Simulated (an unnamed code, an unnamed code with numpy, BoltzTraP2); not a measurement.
# CsH (invented, h-BN type): Seebeck coefficient, 300 K against p-type doping, fitted and tested on a withheld row

System: CsH (invented, h-BN type), 2 Cs and 2 H in the cell, space group P6_3/mmc. Cell as run: a = 5.095, b = 5.095, c = 6.080 Å, angles 90.0, 90.0, 120.0°, 4 atoms. From the study “CsH (invented, h-BN type): band edges, effective masses and transport”.

Method: DFT LDA, scalar-relativistic, plane waves, PAW (unnamed code). Settings shared by all rows: cutoff 420 eV. Semilocal functionals usually give gaps that are too small, and light masses that are too light along with them. Spin–orbit coupling is left out, which can shift and split bands of the heavier elements. The structure was built on a prototype and is not known to exist; its stability against other structures was not tested.

Boltzmann transport in rigid bands with a constant relaxation time, without phonon drag. Mean of the diagonal.

The table, with one value held back:

```tsv
p-type doping (cm⁻³)	Seebeck coefficient, 300 K (μV/K)
1.000e17	849.4
1.000e18	651.0
3.000e18	?
1.000e19	453.1
3.000e19	359.6
1.000e20	259.8
3.000e20	175.5
1.000e21	100.0
```

Fit the rows given and predict the Seebeck coefficient, 300 K at p-type doping = 3.000e18 cm⁻³.

**Law.** For a non-degenerate semiconductor the Seebeck coefficient moves by (k/e) ln 10 = 198 μV/K for each decade of carriers, a straight line in log10 n. Only rows with |S| over 200 μV/K (a picked bound, near the onset of degeneracy) and past any maximum of |S| are used. In symbols, S = c0 + c1 log10 n, with Seebeck coefficient, 300 K in μV/K.

**Fit.** Least squares on 5 rows: the means are 18.6954 for log10 n and 514.58 for the value; the sums about the means are Sxx = 5.76362 and Sxy = -1134.77. So c1 = Sxy/Sxx = -196.884 and c0 = 514.58 − c1 × 18.6954 = 4195.41.

```tsv
p-type doping (cm⁻³)	log10 n	computed	fit	computed − fit
1.000e17	17	849.4	848.38	1.02
1.000e18	18	651.0	651.50	-0.50
1.000e19	19	453.1	454.61	-1.51
3.000e19	19.477	359.6	360.70	-1.10
1.000e20	20	259.8	257.73	2.07
```

The slope is -197 μV/K a decade, 99 % of the non-degenerate 198.

**Prediction.** At p-type doping = 3.000e18 cm⁻³, log10 n = 18.477, so the law predicts 557.58 μV/K. The computed value is 556.5 μV/K, 1.08 below the prediction (0.2 % of it). The row lies between fitted rows, so this is an interpolation. The miss is about equal to the rms residual of the fit, 1.35.

Measured cost of this study's runs, whether or not they are used above (unnamed code, LDA, CsH, 4 atoms, cutoff 420 eV), all on 2 threads of Arm Neoverse V1, shared host:

| run | k-mesh | dense mesh | runs | wall time |
| --- | --- | --- | --- | --- |
| SCF | 6×6×2 | – | 1 | 1.2 s |
| cell relaxation | 9×9×4 | – | 1 | 25 s |
| cell relaxation | 6×6×4 | – | 2 | 3.2 to 4.3 s each |
| SCF, dense-mesh levels and bands, from a saved state | 6×6×4 | 18×18×10 | 1 | 13 s |
| SCF and states at listed k-points, from a saved state | 6×6×4 | – | 3 | 2.4 to 6.4 s each |

[Launcher and loader lines and one remark on files are left out of these logs.]

[Logs are printed without paths, hosts, clocks, repeated set-up lines and the standing remarks that a program may print on its own settings, such as how far it seeks lower states.]

[Hosts, paths, dates, database ids (printed as entryN), source tags and the programs' standing remarks are cut or masked in the printed files.]
